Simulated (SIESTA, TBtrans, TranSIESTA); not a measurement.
## Transport through 1 layer of Rh in Ta(100), on the host's in-plane sites, first of a series

Aim: the trend of the conductance over a series that starts from 1 layer of Rh in Ta(100), on the host's in-plane sites. The current runs along the third cell vector; the first and last atoms are layers of the leads.

Main program and level: SIESTA 5.4.2, TranSIESTA 5.4.2 and TBtrans 5.4.2; PBE, numerical atomic orbitals (DZP), PseudoDojo norm-conserving files converted to PSML; Green functions with half-infinite leads, in the first sound run; inputs show where later runs differ.

## Step 1: The structure

The cell holds 14 atoms: 13 Ta and 1 Rh. Cell: a = 3.320 Å, b = 3.320 Å, c = 22.854 Å, α = 90.0°, β = 90.0°, γ = 90.0°. Regions: left electrode layer, 4 atoms (4 Ta); scattering region, 6 atoms (5 Ta and 1 Rh); right electrode layer, 4 atoms (4 Ta). The structure's axis is c.

As a file:

```xyz
14
Lattice="3.3200 0.0000 0.0000 0.0000 3.3200 0.0000 0.0000 0.0000 22.8543" Properties=species:S:1:pos:R:3 pbc="T T T"
Ta    0.0000    0.0000    0.8300
Ta    1.6600    1.6600    2.4900
Ta    0.0000    0.0000    4.1500
Ta    1.6600    1.6600    5.8100
Ta    0.0000    0.0000    7.4700
Ta    1.6600    1.6600    9.1300
Rh    0.0000    0.0000   10.5971
Ta    1.6600    1.6600   12.0643
Ta    0.0000    0.0000   13.7243
Ta    1.6600    1.6600   15.3843
Ta    0.0000    0.0000   17.0443
Ta    1.6600    1.6600   18.7043
Ta    0.0000    0.0000   20.3643
Ta    1.6600    1.6600   22.0243
```

## Step 2: One principal layer of the lead

First the electrode alone: a periodic run of one principal layer, saved for the self-energies. Its Fermi level is the reference for all that follows.

ELEC.fdf

```
SystemLabel ELEC
NumberOfAtoms 4
NumberOfSpecies 2
%block ChemicalSpeciesLabel
  1 73 Ta
  2 45 Rh
%endblock ChemicalSpeciesLabel
LatticeConstant 1.0 Ang
%block LatticeVectors
  3.320000 0.000000 0.000000
  0.000000 3.320000 0.000000
  0.000000 0.000000 6.640000
%endblock LatticeVectors
AtomicCoordinatesFormat Ang
%block AtomicCoordinatesAndAtomicSpecies
  0.000000 0.000000 0.830000 1
  1.660000 1.660000 2.490000 1
  0.000000 0.000000 4.150000 1
  1.660000 1.660000 5.810000 1
%endblock AtomicCoordinatesAndAtomicSpecies
XC.Functional GGA
XC.Authors PBE
PAO.BasisSize DZP
PAO.EnergyShift 0.01 Ry
PAO.SplitNorm 0.15
Mesh.Cutoff 300 Ry
ElectronicTemperature 300 K
Spin non-polarized
MaxSCFIterations 200
SCF.MustConverge true
SCF.DM.Tolerance 0.0001
SCF.H.Tolerance 0.001 eV
SCF.Mixer.Method Pulay
SCF.Mixer.Weight 0.05
SCF.Mixer.History 10
WriteMullikenPop 1
%block kgrid.MonkhorstPack
  8 0 0 0.0
  0 8 0 0.0
  0 0 14 0.0
%endblock kgrid.MonkhorstPack
Diag.ParallelOverK true
TS.HS.Save true
TS.DE.Save true
```

Run with:

```sh
OMP_NUM_THREADS=1 mpirun -n 4 siesta ELEC.fdf > s0.lead.out
```

Output:

```text
[set-up: chosen lines alone; mixer, timer, moment and ruler lines and repeats of a warning are left out throughout]
                           *  WELCOME TO SIESTA  *
reinit: Reading from file ELEC.fdf
reinit: System Label: ELEC
Semicore shell(s) with  8 electrons included in the valence for Ta
Semicore shell(s) with  8 electrons included in the valence for Rh
%block PAO.Basis                 # Define Basis set
# WARNING: This information might be incomplete!
Ta                    5                    # Species label, number of l-shells
 n=5   0   1                         # n, l, Nzeta
   2.856
   1.000
 n=6   0   2                         # n, l, Nzeta
   6.776      5.012
   1.000      1.000
 n=5   1   1                         # n, l, Nzeta
   3.407
   1.000
 n=6   1   1                         # n, l, Nzeta
   6.776
   1.000
 n=5   2   2                         # n, l, Nzeta
   6.057      4.231
   1.000      1.000
Rh                    5                    # Species label, number of l-shells
 n=4   0   1                         # n, l, Nzeta
   2.635
   1.000
 n=5   0   2                         # n, l, Nzeta
   7.297      5.403
   1.000      1.000
 n=4   1   1                         # n, l, Nzeta
   2.985
   1.000
 n=5   1   1                         # n, l, Nzeta
   7.297
   1.000
 n=4   2   2                         # n, l, Nzeta
   4.772      3.173
   1.000      1.000
%endblock PAO.Basis
siesta: System type = bulk
initatomlists: Number of atoms, orbitals, and projectors:      4    76   128
redata: Spin configuration                          = none
redata: Mesh Cutoff                                 =   300.0000 Ry
redata: Max. number of SCF Iter                     =      200
Total number of electrons:    52.000000
siesta: k-grid: Number of k-points = 488
Attempting to read DM from file... Failed...
InitMesh: MESH = 36 x 36 x 72 = 93312
InitMesh: Mesh cutoff (required, used) =   300.000   324.961 Ry
[...]
iscf     Eharris(eV)        E_KS(eV)     FreeEng(eV)     dDmax    Ef(eV) dHmax(eV)
   scf:    1    -7079.882229    -7080.986430    -7080.995951  0.721360 -2.813639  5.249567
   scf:    2    -7081.614792    -7081.302763    -7081.312344  0.018899 -2.862036  4.854755
   scf:    3    -7084.345432    -7083.163192    -7083.175221  0.196154 -3.539033  0.037239
   scf:    4    -7083.164395    -7083.163971    -7083.176014  0.003818 -3.524208  0.073413
   scf:    5    -7083.165109    -7083.164562    -7083.176631  0.010390 -3.538685  0.011110
   scf:    6    -7083.164573    -7083.164568    -7083.176637  0.000229 -3.539358  0.008370
   scf:    7    -7083.164569    -7083.164569    -7083.176640  0.001043 -3.542762  0.001549
   scf:    8    -7083.164570    -7083.164570    -7083.176641  0.000102 -3.542394  0.000262
mix: Pulay -- inversion failed, > SVD [rank/size] 3 / 7
   scf:    9    -7083.164570    -7083.164570    -7083.176641  0.000012 -3.542338  0.000022
SCF Convergence by DM+H criterion
max |DM_out - DM_in|         :     0.0000124007
max |H_out - H_in|      (eV) :     0.0000222532
SCF cycle converged after 9 iterations
[...]
siesta: E_KS(eV) =            -7083.1646
[...]
Max    0.000000    constrained
[...]
siesta: Final energy (eV):
siesta:  Band Struct. =   -1572.856089
siesta:       Kinetic =    1859.616580
siesta:       Hartree =     801.902507
siesta:         Edftu =       0.000000
siesta:       Eso     =       0.000000
siesta:    Ext. field =       0.000000
siesta:         Exch. =   -1497.572006
siesta:         Corr. =    -111.235598
siesta:     Bulk bias =       0.000000
siesta:   Exch.-corr. =   -1608.807605
siesta:  Ion-electron =   -3929.164565
siesta:       Ion-ion =   -4206.711487
siesta:       Ekinion =       0.000000
siesta: D3 dispersion =       0.000000
siesta:         Total =   -7083.164570
siesta:         Fermi =      -3.542338
[...]
WARNING: BASIS_ENTHALPY and BASIS_HARRIS_ENTHALPY files are deprecated. They will be removed in future releases.
[...]
Mulliken Atomic Populations:
Atom #   charge [q] valence [e]  Species
     1     0.000000   13.000000  Ta
     2     0.000000   13.000000  Ta
     3    -0.000000   13.000000  Ta
     4    -0.000000   13.000000  Ta
--------------------
 Total     0.000000
[...]
Job completed
Job completed
```

Elapsed: 15 s, on 4 MPI ranks of Arm Neoverse V1, shared host; peak memory 0.74 GiB.

This step gave:

```yaml
free_energy: -7083.1766 eV
fermi_energy: -3.542 eV
orbitals: 76
largest_coupling_past_the_next_principal_layer: 0 eV
```

SIESTA lists orbital radii in bohr. The longest on the lead's atoms, 6.78 bohr, is 3.59 Å, so two such orbitals overlap up to 7.17 Å; the nearest atoms of layers two apart are 8.63 Å apart. The projectors of the pseudopotentials let the Hamiltonian reach a little farther than the overlap.

A principal layer may touch only the next one. The stored Hamiltonian has no element past the next layer.

## Step 3: The junction at zero bias, 14 atoms, case layers 1

This step: PBE, numerical atomic orbitals (DZP), PseudoDojo norm-conserving files converted to PSML; open system by non-equilibrium Green functions (TranSIESTA 5.4.2).

The scattering region is made self-consistent with the leads attached; the density comes from a contour in the complex plane, and the charge is free to flow in or out.

DEV.fdf

```
SystemLabel DEV
NumberOfAtoms 14
NumberOfSpecies 2
%block ChemicalSpeciesLabel
  1 73 Ta
  2 45 Rh
%endblock ChemicalSpeciesLabel
LatticeConstant 1.0 Ang
%block LatticeVectors
  3.320000 0.000000 0.000000
  0.000000 3.320000 0.000000
  0.000000 0.000000 22.854266
%endblock LatticeVectors
AtomicCoordinatesFormat Ang
%block AtomicCoordinatesAndAtomicSpecies
  0.000000 0.000000 0.830000 1
  1.660000 1.660000 2.490000 1
  0.000000 0.000000 4.150000 1
  1.660000 1.660000 5.810000 1
  0.000000 0.000000 7.470000 1
  1.660000 1.660000 9.130000 1
  0.000000 0.000000 10.597133 2
  1.660000 1.660000 12.064266 1
  0.000000 0.000000 13.724266 1
  1.660000 1.660000 15.384266 1
  0.000000 0.000000 17.044266 1
  1.660000 1.660000 18.704266 1
  0.000000 0.000000 20.364266 1
  1.660000 1.660000 22.024266 1
%endblock AtomicCoordinatesAndAtomicSpecies
XC.Functional GGA
XC.Authors PBE
PAO.BasisSize DZP
PAO.EnergyShift 0.01 Ry
PAO.SplitNorm 0.15
Mesh.Cutoff 300 Ry
ElectronicTemperature 300 K
Spin non-polarized
MaxSCFIterations 200
SCF.MustConverge true
SCF.DM.Tolerance 0.002
SCF.H.Tolerance 0.03 eV
TS.SCF.DM.Tolerance 0.0001
TS.SCF.H.Tolerance 2.205e-04 Ry
SCF.Mixer.Method Pulay
SCF.Mixer.Weight 0.05
SCF.Mixer.History 10
WriteMullikenPop 1
%block kgrid.MonkhorstPack
  8 0 0 0.0
  0 8 0 0.0
  0 0 2 0.0
%endblock kgrid.MonkhorstPack
%block TS.Elecs
  Left
  Right
%endblock TS.Elecs
%block TS.Elec.Left
  HS ELEC.TSHS
  DM-init bulk
  chemical-potential Left
  semi-inf-direction -A3
  electrode-position 1
  bulk true
  Eta 0.0001 eV
  Out-of-core true
  tbt.Out-of-core false
%endblock TS.Elec.Left
%block TS.Elec.Right
  HS ELEC.TSHS
  DM-init bulk
  chemical-potential Right
  semi-inf-direction +A3
  electrode-position end -1
  bulk true
  Eta 0.0001 eV
  Out-of-core true
  tbt.Out-of-core false
%endblock TS.Elec.Right
%block TS.ChemPots
  Left
  Right
%endblock TS.ChemPots
%block TS.ChemPot.Left
  mu V/2
  contour.eq
    begin
      C-Left
      T-Left
    end
%endblock TS.ChemPot.Left
%block TS.Contour.C-Left
  part circle
  from -100.0 eV + V/2 to -10 kT + V/2
  points 40
  method g-legendre
%endblock TS.Contour.C-Left
%block TS.Contour.T-Left
  part tail
  from prev to inf
  points 10
  method g-fermi
%endblock TS.Contour.T-Left
%block TS.ChemPot.Right
  mu -V/2
  contour.eq
    begin
      C-Right
      T-Right
    end
%endblock TS.ChemPot.Right
%block TS.Contour.C-Right
  part circle
  from -100.0 eV - V/2 to -10 kT - V/2
  points 40
  method g-legendre
%endblock TS.Contour.C-Right
%block TS.Contour.T-Right
  part tail
  from prev to inf
  points 10
  method g-fermi
%endblock TS.Contour.T-Right
TS.Elecs.Neglect.Principal true
TS.Contours.Eq.Pole 2.5 eV
%block TS.Contours.nEq
  neq
%endblock TS.Contours.nEq
%block TS.Contour.nEq.neq
  part line
  from -|V|/2 - 5 kT to |V|/2 + 5 kT
  delta 0.02 eV
  method mid-rule
%endblock TS.Contour.nEq.neq
Diag.ParallelOverK true
SaveElectrostaticPotential true
DM.UseSaveDM true
SolutionMethod transiesta
TS.Voltage 0 eV
TS.SCF.dQ.Converge false
TS.Contours.nEq.Eta 0.005 eV
```

Run with:

```sh
OMP_NUM_THREADS=1 mpirun -n 4 siesta DEV.fdf > s0.scf0.out
```

Output:

```text
[set-up: chosen lines alone; mixer, timer, moment and ruler lines and repeats of a warning are left out throughout]
                           *  WELCOME TO SIESTA  *
reinit: Reading from file DEV.fdf
reinit: System Label: DEV
Semicore shell(s) with  8 electrons included in the valence for Ta
Semicore shell(s) with  8 electrons included in the valence for Rh
# WARNING: This information might be incomplete!
siesta: System type = bulk
initatomlists: Number of atoms, orbitals, and projectors:     14   266   434
redata: Spin configuration                          = none
redata: Mesh Cutoff                                 =   300.0000 Ry
redata: Max. number of SCF Iter                     =      200
Total number of electrons:   186.000000
siesta: k-grid: Number of k-points = 77
Electrode: Left has very few k-points in the semi-infinite direction, at least 20 is recommended.
ts: Voltage                                         =    0.0000 Volts
ts: Electronic temperature                          =  300.000000 K
ts: Solution method                                 =    BTD
ts:           >> Electrodes <<
ts: >> Left
ts:   Semi-infinite direction for electrode         = negative wrt. E3
ts:   Chemical shift                                =    0.000000 eV
ts:   Electronic temperature                        =  300.000000 K
ts:   Bulk H, S in electrode region                 =    T
ts: >> Right
ts:   Semi-infinite direction for electrode         = positive wrt. E3
ts:   Chemical shift                                =    0.000000 eV
ts:   Electronic temperature                        =  300.000000 K
ts:   Bulk H, S in electrode region                 =    T
ts:            >> Residual contour <<
ts:    Number of poles                              =   16
ts:          >> Equilibrium contour <<
 Left principal cell is perfect!
 Right principal cell is perfect!
Attempting to read DM, EDM from TSDE file... Failed...
Attempting to read DM from file... Failed...
transiesta: Initialization run using siesta
InitMesh: MESH = 36 x 36 x 240 = 311040
InitMesh: Mesh cutoff (required, used) =   300.000   304.782 Ry
[...]
iscf     Eharris(eV)        E_KS(eV)     FreeEng(eV)     dDmax    Ef(eV) dHmax(eV)
   scf:    1   -25899.007672   -26105.924302   -26105.958926  0.908056 -2.659692129.214158
   scf:    2   -19413.236283   -24176.872415   -24176.906069  1.695930 -4.320993554.810812
   scf:    3   -26291.236235   -26198.899222   -26198.939532  1.023752 -2.753498 12.365453
   scf:    4   -26192.270264   -26201.100260   -26201.133613  0.120831 -2.840329 30.851924
   scf:    5   -26208.264394   -26206.900759   -26206.937816  0.067773 -3.009952  4.534551
   scf:    6   -26208.409364   -26208.735381   -26208.770673  0.149694 -3.200798 16.854879
   scf:    7   -26209.151388   -26208.998099   -26209.033413  0.008352 -3.218997 15.691980
   scf:    8   -26187.586998   -26205.120509   -26205.152915  0.140024 -3.579319 26.704681
   scf:    9   -26213.347600   -26211.751995   -26211.783623  0.060220 -3.620085  4.652115
   scf:   10   -26210.591874   -26211.588863   -26211.619959  0.020646 -3.610706  6.781854
   scf:   11   -26211.689147   -26211.869559   -26211.900988  0.024887 -3.663794  1.619016
   scf:   12   -26211.809946   -26211.854403   -26211.885665  0.007107 -3.673251  0.982620
   scf:   13   -26211.882316   -26211.887820   -26211.919065  0.010293 -3.658378  1.339580
   scf:   14   -26211.915991   -26211.910830   -26211.942272  0.006159 -3.653981  0.219546
   scf:   15   -26211.911291   -26211.911221   -26211.942715  0.001015 -3.655134  0.055502
   scf:   16   -26211.911351   -26211.911298   -26211.942863  0.000939 -3.656469  0.046718
   scf:   17   -26211.911287   -26211.911306   -26211.942922  0.000757 -3.658593  0.045241
   scf:   18   -26211.911292   -26211.911311   -26211.942931  0.000131 -3.657985  0.054231
   scf:   19   -26211.911325   -26211.911331   -26211.942991  0.001064 -3.661952  0.014925
SCF Convergence by DM+H criterion
max |DM_out - DM_in|         :     0.0010641251
max |H_out - H_in|      (eV) :     0.0149246001
SCF cycle converged after 19 iterations
[...]
*  WELCOME TO TRANSIESTA  *
[...]
transiesta: Initializing bulk DM in electrodes.
[...]
transiesta: Charge distribution, target =    186.00000
Total charge                  [Q]  :    186.01952
Device                        [D]  :     80.00840
Left                          [E1] :    49.98547
Left                 / device [C1] :     2.01375
Right                         [E2] :    49.98547
Right                / device [C2] :     2.01190
Other                         [O]  :      2.01453
Excess charge                [dQ]  :  1.95208E-02
ts-q:         D        E1        C1        E2        C2         dQ
ts-q:    80.199    49.985     2.014    49.985     2.085  0.283E+00
[...]
iscf     Eharris(eV)        E_KS(eV)     FreeEng(eV)     dDmax    Ef(eV) dHmax(eV)
ts-scf:    1   -30920.606365   -30917.892405   -30917.892405  0.065781 -3.661952  3.648147
ts-q:   466.822    49.985   -55.542    49.985  -723.196 -0.396E+03
ts-scf:    2  5632849.255421  1481887.208796  1481887.208796291.793874 -3.661952**********
[... further lines left out ...]
ts-q:    80.001    49.985     1.992    49.985     2.012 -0.872E-02
ts-scf:   25   -30914.235770   -30914.221042   -30914.221042  0.000273 -3.661952  0.179518
ts-q:    80.003    49.985     1.993    49.985     2.012 -0.634E-02
ts-scf:   26   -30914.276933   -30914.248655   -30914.248655  0.000771 -3.661952  0.144976
ts-q:    80.005    49.985     1.994    49.985     2.014 -0.175E-02
ts-scf:   27   -30914.335671   -30914.291614   -30914.291614  0.001621 -3.661952  0.067644
ts-q:    80.005    49.985     1.994    49.985     2.014 -0.109E-02
ts-scf:   28   -30914.284676   -30914.288064   -30914.288064  0.000471 -3.661952  0.050865
ts-q:    80.005    49.985     1.995    49.985     2.013 -0.120E-02
ts-scf:   29   -30914.329017   -30914.308557   -30914.308557  0.000569 -3.661952  0.037126
ts-q:    80.006    49.985     1.995    49.985     2.013 -0.113E-02
ts-scf:   30   -30914.325382   -30914.316964   -30914.316964  0.000339 -3.661952  0.016602
ts-q:    80.006    49.985     1.995    49.985     2.012 -0.112E-02
ts-scf:   31   -30914.322977   -30914.319971   -30914.319971  0.000616 -3.661952  0.011493
ts-q:    80.007    49.985     1.994    49.985     2.012 -0.630E-03
ts-scf:   32   -30914.365364   -30914.342607   -30914.342607  0.000520 -3.661952  0.006667
ts-q:    80.008    49.985     1.994    49.985     2.012 -0.659E-03
ts-scf:   33   -30914.358953   -30914.350784   -30914.350784  0.000331 -3.661952  0.004565
ts-q:    80.008    49.985     1.994    49.985     2.012 -0.866E-03
ts-scf:   34   -30914.344147   -30914.347491   -30914.347491  0.000204 -3.661952  0.002843
ts-q:    80.008    49.985     1.994    49.985     2.012 -0.960E-03
ts-scf:   35   -30914.354452   -30914.350984   -30914.350984  0.000161 -3.661952  0.001415
ts-q:    80.008    49.985     1.994    49.985     2.012 -0.950E-03
ts-scf:   36   -30914.351419   -30914.351200   -30914.351200  0.000072 -3.661952  0.001329
SCF Convergence by DM+H criterion
max |DM_out - DM_in|         :     0.0000724129
max |H_out - H_in|      (eV) :     0.0013285686
     Q(TS) - Q(dev)          :    -0.0009497201
SCF cycle converged after 36 iterations
[...]
siesta: E_KS(eV) =           -26211.7364
[...]
Max    1.310213    constrained
[...]
Max    1.310213    constrained
[...]
transiesta: Charge distribution, target =    186.00000
Total charge                  [Q]  :    185.99905
Device                        [D]  :     80.00770
Left                          [E1] :    49.98547
Left                 / device [C1] :     1.99385
Right                         [E2] :    49.98547
Right                / device [C2] :     2.01203
Other                         [O]  :      2.01453
Excess charge                [dQ]  : -9.49720E-04
[...]
siesta: Final energy (eV):
siesta:  Band Struct. =   -5683.621416
siesta:       Kinetic =    7093.982284
siesta:       Hartree =    3793.724558
siesta:         Edftu =       0.000000
siesta:       Eso     =       0.000000
siesta:    Ext. field =       0.000000
siesta:         Exch. =   -5350.634179
siesta:         Corr. =    -392.229207
siesta:     Bulk bias =       0.000000
siesta:   Exch.-corr. =   -5742.863386
siesta:  Ion-electron =  -16340.729056
siesta:       Ion-ion =  -15015.850833
siesta:       Ekinion =       0.000000
siesta: D3 dispersion =       0.000000
siesta:         Total =  -26211.736432
ts:         E-dN  =       0.000000
ts:     Band Stru =   -2554.910883
ts:       Kinetic =    3395.605565
ts:      Ion-elec =  -17344.967105
ts:         Total =  -30914.351200
siesta:         Fermi =      -3.661952
siesta: Atomic forces (eV/Ang):
siesta:      1   -0.000000    0.000000    0.008207
siesta:      2   -0.000000    0.000000    0.013840
siesta:      3   -0.000001    0.000003    0.072106
siesta:      4    0.000001   -0.000003    0.463794
siesta:      5   -0.000000    0.000001   -0.351355
siesta:      6   -0.000001    0.000004   -1.310213
siesta:      7    0.000001   -0.000011    0.002550
siesta:      8   -0.000001    0.000005    1.198343
siesta:      9    0.000000    0.000001    0.235670
siesta:     10   -0.000001   -0.000000   -0.438222
siesta:     11   -0.000000   -0.000004    0.121642
siesta:     12    0.000001    0.000004    0.021682
siesta:     13    0.000000    0.000000   -0.004588
siesta:     14   -0.000000    0.000000   -0.007185
siesta: ----------------------------------------
siesta:    Tot    0.000000    0.000000    0.026271
[...]
WARNING: BASIS_ENTHALPY and BASIS_HARRIS_ENTHALPY files are deprecated. They will be removed in future releases.
[...]
Mulliken Atomic Populations:
Atom #   charge [q] valence [e]  Species
     1     0.000000   13.000000  Ta
     2    -0.000066   13.000066  Ta
     3     0.001095   12.998905  Ta
     4     0.009314   12.990686  Ta
     5    -0.017820   13.017820  Ta
     6     0.264041   12.735959  Ta
     7    -0.512808   17.512808  Rh
     8     0.263572   12.736428  Ta
     9    -0.025463   13.025463  Ta
    10     0.017835   12.982165  Ta
    11     0.002603   12.997397  Ta
    12    -0.001353   13.001353  Ta
    13     0.000002   12.999998  Ta
    14     0.000000   13.000000  Ta
--------------------
 Total     0.000950
[...]
Job completed
Job completed
```

Wall time 4.2 min (4 MPI ranks); peak memory 1 GiB.

This step gave:

| Property | Result |
| --- | --- |
| orbitals | 266 |
| excess charge of the open region | -9.50e-4 e |

The open region is not held to a fixed charge; it ends 9.5e-4 electron under neutrality, which is small. The largest force on an atom between the electrode layers and over 3 Å from them is 1.3 eV/Å, so this geometry lies well off its minimum at this level.

(Continued in part 2 of 4.)

[Logs are printed without paths, hosts, clocks, repeated set-up lines and the standing remarks that a program may print on its own settings, such as how far it seeks lower states.]

[Hosts, paths, dates, database ids (printed as entryN), source tags and the programs' standing remarks are cut or masked in the printed files.]

[The hand estimate by Mott's formula is printed only where it lies within 25 % of the full integral.]
